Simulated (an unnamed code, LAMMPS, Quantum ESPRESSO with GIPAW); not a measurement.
# What 7Li NMR sees in a model germanate glass

The model is a germanate glass of 33 atoms, Ge9Li4O20, relaxed by DFT.

```
Ge Li O
1.0
     7.84409   -0.04633   -0.15375
    -0.04633    7.47855   -0.22260
    -0.15375   -0.22260    7.65374
Ge Li O
9 4 20
Direct
  0.54900 0.62421 0.26980
  0.64270 0.88324 0.98036
  0.98764 0.55499 0.59256
  0.03120 0.90617 0.85227
  0.50973 0.93066 0.59212
  0.11315 0.64681 0.17583
  0.15199 0.03175 0.38673
  0.18183 0.33892 0.87455
  0.44985 0.23809 0.15871
  0.76332 0.26499 0.48867
  0.01003 0.30571 0.25209
  0.61809 0.35102 0.75939
  0.85205 0.90196 0.43796
  0.14876 0.10587 0.82947
  0.99930 0.53541 0.35796
  0.59550 0.38829 0.28458
  0.05779 0.42794 0.04779
  0.83774 0.98877 0.94018
  0.55520 0.03127 0.14340
  0.25525 0.19396 0.25746
  0.62586 0.77508 0.44522
  0.60480 0.13683 0.60460
  0.66855 0.68029 0.08741
  0.51039 0.82442 0.79520
  0.32815 0.61903 0.25429
  0.03353 0.85993 0.26111
  0.97740 0.79771 0.64187
  0.29279 0.91766 0.52262
  0.80676 0.45387 0.65992
  0.40726 0.33385 0.95165
  0.97017 0.14819 0.44067
  0.18155 0.45708 0.68210
  0.14845 0.74768 0.96320
```

Atoms are numbered through the whole cell, in this order.

```tsv
atom	surroundings	mean bond (Å)
Li10	Li[4]	1.969
Li11	Li[4]	1.956
Li12	Li[3]	2.024
Li13	Li[4]	2.023
```

Estimate the calculated NMR parameters of the sites listed (PBE; shieldings by GIPAW, field gradients by a separate PAW run).

Shifts follow from reference lines fitted to measured solids with this functional and these files. 7Li: δ = (88.02 − σ), zero at aqueous Li+, fitted to 7 measured sites in Li2CO3, Li2O, Li2S, Li2Si2O5, Li3PO4, LiF and SrLi2SiO4, with a scatter of 0.56 ppm (standard error over the points kept). Those crystals were relaxed in atoms and cell by the unnamed code on the PAW set used for this model (soft_1). The σ that goes into the line is σ_iso plus the shape term of a spherical sample, 7.7 ppm here.

σ_iso holds no macroscopic shape term. C_Q is for 7Li.

```tsv
atom	σ_iso (ppm)	span (ppm)	δ_iso (ppm)	C_Q (MHz)	η_Q
Li10	78.65	9.1	1.65	-0.127	0.56
Li11	78.95	14.4	1.35	-0.240	0.98
Li12	80.39	16.3	-0.08	-0.285	0.72
Li13	79.83	11.5	0.47	0.133	0.47
```

The shares of structural units belong to this one small cell, cooled at 50 K/ps, and are not those of a real glass; strain and the lack of motion tend to raise C_Q of tetrahedral and modifier sites. The k mesh (2×2×2, shifted) is coarse and was not converged for this cell. The reference line of 7Li has a scatter of 0.56 ppm.

Measured cost of this study's runs, whether or not they are used above (PBE, Li4Ge9O20, 33 atoms, k-mesh 2×2×2), on shared hosts:

| program | run | cutoff | hardware | wall time |
| --- | --- | --- | --- | --- |
| unnamed code | SCF and fields at the nuclei | 420 eV | 8 threads of Arm Neoverse V2 | 9.1 s |

Each time is that of one step. Some steps read the files of earlier runs, which need not all be listed here.

[Logs are printed without paths, hosts, clocks, repeated set-up lines and the standing remarks that a program may print on its own settings, such as how far it seeks lower states.]

[Hosts, paths, dates, database ids (printed as entryN), source tags and the programs' standing remarks are cut or masked in the printed files.]

[Where a shifted k mesh is named, it is that of the shielding runs; field gradients and relaxations by the unnamed code can have run on the unshifted mesh.]

[This study's Quantum ESPRESSO runs used a patched development version (8.0dev).]
